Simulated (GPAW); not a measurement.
# Core-hole calculation of the O K edge in fluorite (ZrO2)₁₋ₓ(TiO2)ₓ at x = 0

What does the O K edge look like in fluorite (ZrO2)₁₋ₓ(TiO2)ₓ at x = 0?

Calculated with GPAW 26.7.0; X-ray absorption from dipole matrix elements to empty bands, plane-wave PAW LDA.

## (1) Set-up

The structure is cubic, space group Fm-3m (No. 225). Conventional cell: a = 5.090 Å, b = 5.090 Å, c = 5.090 Å, α = 90.00°, β = 90.00°, γ = 90.00°. Zr has 8 O at 2.20 Å nearest. O has 4 Zr at 2.20 Å nearest. 24-atom fluorite cell, 0 of 8 Zr sites taken by Ti at random, lattice constants typed for the ends and interpolated (Vegard). Farther neighbours and most contacts between anions are not listed.

Structure file:

```cif
data_structure
_symmetry_space_group_name_H-M 'Fm-3m'
_symmetry_Int_Tables_number 225
_cell_length_a 5.0900
_cell_length_b 5.0900
_cell_length_c 5.0900
_cell_angle_alpha 90.000
_cell_angle_beta 90.000
_cell_angle_gamma 90.000
_cell_volume 131.87
loop_
_atom_site_label
_atom_site_type_symbol
_atom_site_symmetry_multiplicity
_atom_site_Wyckoff_symbol
_atom_site_fract_x
_atom_site_fract_y
_atom_site_fract_z
_atom_site_occupancy
Zr1 Zr 4 a 0.00000 0.00000 0.00000 1
O1 O 8 c 0.25000 0.75000 0.75000 1
```

## (2) The field without a hole

The ground state comes first: it tells whether the system has a gap, which decides how the excited electron is treated.

scf.py reads:

```python
import numpy as np
from ase import Atoms
from ase.parallel import parprint, paropen
from gpaw import GPAW, PW, FermiDirac, Mixer, MixerDif, setup_paths
from gpaw.test import gen
setup_paths.insert(0, '.')
gen('O', name='nch1s', xcname='LDA', corehole=(1, 0, 0), write_xml=True)
from gpaw.mpi import world
world.barrier()

atoms = Atoms('ZrO2ZrO2ZrO2ZrO2ZrO2ZrO2ZrO2ZrO2',
    cell=[[10.18, 0, 0],
     [0, 5.09, 0],
     [0, 0, 5.09]],
    scaled_positions=[[0, 0, 0],
     [0.125, 0.25, 0.25],
     [0.375, 0.75, 0.75],
     [0, 0.5, 0.5],
     [0.125, 0.75, 0.75],
     [0.375, 0.25, 0.25],
     [0.25, 0, 0.5],
     [0.375, 0.25, 0.75],
     [0.125, 0.75, 0.25],
     [0.25, 0.5, 0],
     [0.375, 0.75, 0.25],
     [0.125, 0.25, 0.75],
     [0.5, 0, 0],
     [0.625, 0.25, 0.25],
     [0.875, 0.75, 0.75],
     [0.5, 0.5, 0.5],
     [0.625, 0.75, 0.75],
     [0.875, 0.25, 0.25],
     [0.75, 0, 0.5],
     [0.875, 0.25, 0.75],
     [0.625, 0.75, 0.25],
     [0.75, 0.5, 0],
     [0.875, 0.75, 0.25],
     [0.625, 0.25, 0.75]],
    pbc=True)
atoms.calc = calc = GPAW(legacy_gpaw=True, mode=PW(500, force_complex_dtype=True), xc='LDA', setups={1: 'nch1s'},
    kpts={'size': (3, 5, 5), 'gamma': True}, occupations=FermiDirac(0.05),
    charge=0, mixer=Mixer(0.1, 5, 50), maxiter=150,
    convergence={'density': 0.0001, 'eigenstates': 1e-6}, txt='scf.txt')
energy = atoms.get_potential_energy() + calc.get_reference_energy()
ef = calc.get_fermi_level()
out = dict(energy=energy, fermi=ef, forces=atoms.get_forces().tolist())
parprint(f'all-electron energy {energy:.4f} eV, Fermi level {ef:.4f} eV')
ev = np.array([[calc.get_eigenvalues(k, s) for k in range(len(calc.get_ibz_k_points()))] for s in range(calc.get_number_of_spins())])
out['homo'], out['lumo'], out['counts'] = ev[ev < ef].max(), ev[ev > ef].min(), sorted(set((ev < ef).sum((0, 2)).tolist()))
out['filled'] = (ev[:, 0] < ef).sum(1).tolist()
import json
with paropen('out.json', 'w') as f:
    json.dump(out, f)
```

Command:

```console
> OMP_NUM_THREADS=1 mpirun -n 4 gpaw python scf.py
```

Numbers of over 12 decimals in the logs are rounded to 6 here.

What it wrote:

```text
Input parameters:
  convergence: {density: 0.0001,
                eigenstates: 1e-06}
  kpts: {gamma: True,
         size: (3, 5, 5)}
  maxiter: 150
  mixer: {backend: pulay,
          beta: 0.1,
          method: separate,
          nmaxold: 5,
          weight: 50}
  mode: {ecut: 500.0,
         force_complex_dtype: True,
         name: pw}
  occupations: {fixmagmom: False,
                name: fermi-dirac,
                width: 0.05}
  setups: {1: nch1s}

Initialize ...

[... PAW data sets ...]

Reference energy: -814739.030658  # eV

Spin-paired calculation

[... convergence settings ...]
Symmetries present (total): 2
  [... symmetry matrices ...]

75 k-points: 3 x 5 x 5 Monkhorst-Pack grid
24 k-points in the irreducible part of the Brillouin zone
       k-points in crystal coordinates                weights
   0:     0.00000000    0.00000000    0.00000000          1/75
   1:     0.00000000    0.20000000   -0.20000000          2/75
   2:     0.00000000    0.20000000    0.00000000          4/75
   3:     0.00000000    0.20000000    0.20000000          2/75
   4:     0.00000000    0.40000000   -0.40000000          2/75
   5:     0.00000000    0.40000000   -0.20000000          4/75
   6:     0.00000000    0.40000000    0.00000000          4/75
   7:     0.00000000    0.40000000    0.20000000          4/75
   8:     0.00000000    0.40000000    0.40000000          2/75
   9:     0.33333333   -0.40000000   -0.40000000          2/75
          ...
  23:     0.33333333    0.40000000    0.40000000          2/75

Wave functions: Plane wave expansion
  Cutoff energy: 500.000 eV
  Number of coefficients (min, max): 6674, 6769
  Pulay-stress correction: 0.000000 eV/Ang^3 (de/decut=0.000000)
  Using FFTW library
  Wavefunction extrapolation:
    Improved wavefunction reuse through dual PAW basis

Occupation numbers: Fermi-Dirac:
  width: 0.0500  # eV

Eigensolver
   Davidson(niter=2)

Densities:
  Coarse grid: 54*27*27 grid
  Fine grid: 108*54*54 grid
  Total Charge: 0.000000

Density mixing:
  Method: separate
  Backend: pulay
  Linear mixing parameter: 0.1
  old densities: 5
  Width of damping distribution: 1.1
  Damping of long wavelength oscillations: 50

[... Hamiltonian set-up ...]
Number of atoms: 24
Number of atomic orbitals: 168
Number of bands in calculation: 120
Number of valence electrons: 192
Bands to converge: occupied

... initialized

Initializing position-dependent things.

Density initialized from atomic densities
Creating initial wave functions:
  120 bands from LCAO basis set

Positions:
   0 Zr     0.000000    0.000000    0.000000    ( 0.0000,  0.0000,  0.0000)
   1 O      1.272500    1.272500    1.272500    ( 0.0000,  0.0000,  0.0000)
   2 O      3.817500    3.817500    3.817500    ( 0.0000,  0.0000,  0.0000)
   3 Zr     0.000000    2.545000    2.545000    ( 0.0000,  0.0000,  0.0000)
   4 O      1.272500    3.817500    3.817500    ( 0.0000,  0.0000,  0.0000)
   5 O      3.817500    1.272500    1.272500    ( 0.0000,  0.0000,  0.0000)
   6 Zr     2.545000    0.000000    2.545000    ( 0.0000,  0.0000,  0.0000)
[...]
21 Zr     7.635000    2.545000    0.000000    ( 0.0000,  0.0000,  0.0000)
  22 O      8.907500    3.817500    1.272500    ( 0.0000,  0.0000,  0.0000)
  23 O      6.362500    1.272500    3.817500    ( 0.0000,  0.0000,  0.0000)

Unit cell:
           periodic     x           y           z      points  spacing
  1. axis:    yes   10.180000    0.000000    0.000000    54     0.1885
  2. axis:    yes    0.000000    5.090000    0.000000    27     0.1885
  3. axis:    yes    0.000000    0.000000    5.090000    27     0.1885

  Lengths:  10.180000   5.090000   5.090000
  Angles:   90.000000  90.000000  90.000000

Effective grid spacing dv^(1/3) = 0.1885

iter:   1  -270.143683
iter:   2  -254.445867   -0.40  -0.89
iter:   3  -239.941692   +0.28  -0.99
iter:   4  -240.399639   -1.37  -1.37
iter:   5  -242.012891   -1.01  -1.41
iter:   6  -240.435092   -0.45  -1.54
iter:   7  -240.419188   -1.55  -1.87
iter:   8  -239.789975   -1.73  -1.86
iter:   9  -239.800906   -2.69  -2.39
iter:  10  -239.804634c  -3.50  -2.45
iter:  11  -239.788962c  -3.08  -2.48
iter:  12  -239.794705c  -2.31  -2.74
iter:  13  -239.784923c  -4.05  -2.73
iter:  14  -239.784667c  -4.83  -3.08
iter:  15  -239.783591c  -4.39  -3.13
iter:  16  -239.783311c  -4.50  -3.39
iter:  17  -239.783617c  -4.12  -3.68
iter:  18  -239.783308c  -5.25  -3.44
iter:  19  -239.783408c  -4.71  -3.83
iter:  20  -239.783323c  -6.32c -3.76
iter:  21  -239.783637c  -4.29  -4.00c
iter:  22  -239.783312c  -4.64  -3.51
iter:  23  -239.783303c  -6.29c -4.23c

Converged after 23 iterations.

Dipole moment: (-0.000000, 0.000000, -0.000000) |e|*Ang

Energy contributions relative to reference atoms: (reference = -814739.030658)

Kinetic:       +108.090035
Potential:     -138.600254
External:        +0.000000
XC:            -210.653358
Entropy (-ST):   -0.000000
Local:           +1.380275
SIC:             +0.000000
--------------------------
Free energy:   -239.783303
Extrapolated:  -239.783303

Showing only first 2 kpts
 Kpt  Band  Eigenvalues  Occupancy
  0    94      7.78889    2.00000
  0    95      7.78890    2.00000
  0    96     11.03755    0.00000
  0    97     11.03755    0.00000

  1    94      7.29858    2.00000
  1    95      7.60283    2.00000
  1    96     11.33026    0.00000
  1    97     11.61951    0.00000

Fermi level: 9.37452

Gap: 3.249 eV
Transition (v -> c):
  (s=0, k=0, n=95, [0.00, 0.00, 0.00]) -> (s=0, k=0, n=96, [0.00, 0.00, 0.00])
No difference between direct/indirect transitions

Forces in eV/Ang:
  0 Zr   -0.00000   -0.00000   -0.00000
  1 O     0.00765    0.00767    0.00767
  2 O    -0.00765   -0.00767   -0.00767
  3 Zr   -0.00000    0.00000    0.00000
  4 O     0.00765   -0.00767   -0.00767
  5 O    -0.00765    0.00767    0.00767
  6 Zr    0.00000   -0.00000   -0.00000
[...]
21 Zr    0.00000    0.00000    0.00000
 22 O    -0.00765   -0.00767    0.00767
 23 O     0.00765    0.00767   -0.00767
Scalar-relativistic atomic LDA calculation for O (Oxygen, Z=8)
Core hole in 1s state (1s occupation: 2.0)
300 radial gridpoints.
|------------------------------------------------|
|------------------------------------------------|
[... the atom generator's iteration count ...]

Energy contributions:
-------------------------
Kinetic:      +74.266897
XC:            -7.772280
Potential:   -141.018865
-------------------------
Total:        -74.524248

state      eigenvalue         ekin         rmax
-----------------------------------------------
1s^2.0 :   -18.772897    28.821965        0.130
2s^2.0 :    -0.872866     3.204810        0.874
2p^4.0 :    -0.337925     2.553337        0.813
-----------------------------------------------
(units: Bohr and Hartree)

Generating PAW setup
Kinetic energy of the core from tauc = 57.689706
Cutoffs:
rc(s)=1.300
rc(p)=1.130
rc(d)=1.170
rc(vbar)=1.300
rc(comp)=1.260
rc(nct)=1.300

Kinetic energy of the core states: 57.643930
Charge: 0.0
Core electrons: 2.0
Valence electrons: 6.0
Pseudo-core charge: 0.000776
Shape function alpha=6.299
Pseudo-electron charge 5.666261
state    eigenvalue         norm
--------------------------------
2s(2) :    -0.872866     1.079797
*s    :     0.127134
2p(4) :    -0.337925     0.876472
*p    :     0.662075
*d    :     0.000000
--------------------------------

Diagonalizing with gridspacing h=0.050

state   all-electron     PAW
-------------------------------
2s:      -0.872866    -0.873954
2p:      -0.337925    -0.341740
*d:                    0.050276
*f:                    0.077289
-------------------------------
all-electron energy -814978.8140 eV, Fermi level 9.3745 eV
```

Elapsed: 5.4 min, on 4 MPI ranks of Arm Neoverse V1, shared host; peak memory 0.49 GiB; 22 min of CPU time.

The mesh shows a gap of 3.25 eV. The excited electron is kept all the same, so that all members of the series, with or without a gap, are treated alike.

## (3) Reference energy of the cell

The photon energy needs a difference of total energies, so the cell and mesh of the coming hole run are first run without a hole.

Edit scf.py of step 2 so:

```diff
@@ -40,3 +40,3 @@
 atoms.calc = calc = GPAW(legacy_gpaw=True, mode=PW(500, force_complex_dtype=True), xc='LDA', setups={1: 'nch1s'},
-    kpts={'size': (3, 5, 5), 'gamma': True}, occupations=FermiDirac(0.05),
+    kpts={'size': (2, 4, 4), 'gamma': True}, occupations=FermiDirac(0.02),
     charge=0, mixer=Mixer(0.1, 5, 50), maxiter=150,
```

What it wrote:

```text
Input parameters:
  convergence: {density: 0.0001,
                eigenstates: 1e-06}
  kpts: {gamma: True,
         size: (2, 4, 4)}
  maxiter: 150
  mixer: {backend: pulay,
          beta: 0.1,
          method: separate,
          nmaxold: 5,
          weight: 50}
  mode: {ecut: 500.0,
         force_complex_dtype: True,
         name: pw}
  occupations: {fixmagmom: False,
                name: fermi-dirac,
[...]
2s(2) :    -0.872866     1.079797
*s    :     0.127134
2p(4) :    -0.337925     0.876472
*p    :     0.662075
*d    :     0.000000
--------------------------------

Diagonalizing with gridspacing h=0.050

state   all-electron     PAW
-------------------------------
2s:      -0.872866    -0.873954
2p:      -0.337925    -0.341740
*d:                    0.050276
*f:                    0.077289
-------------------------------
all-electron energy -814978.7532 eV, Fermi level 8.6338 eV
[key lines of the parts left out:]
Converged after 23 iterations.
Dipole moment: (0.000000, -0.000000, -0.000000) |e|*Ang
Free energy:   -239.722555
Fermi level: 8.63375
```

It took 3.5 min on 4 MPI ranks; peak memory 0.44 GiB; 14 min of CPU time.

Reference energy: -814978.753 eV with the cores included.

[end of part 1 of 2]

[Banner, clock and machine lines of the logs are left out without a mark of their own.]

[Logs are printed without paths, hosts, clocks, repeated set-up lines and the standing remarks that a program may print on its own settings, such as how far it seeks lower states.]

[Hosts, paths, dates, database ids (printed as entryN), source tags and the programs' standing remarks are cut or masked in the printed files.]

[Lists of maxima count a maximum above −3 eV only where it reaches 4 % of the highest in the window and stands out from its surroundings by 2 % of it (1.5 % where it reaches 55 %); shoulders and weaker maxima are passed over, and of the rest the first, up to two pre-edge ones and the few strongest are named.]
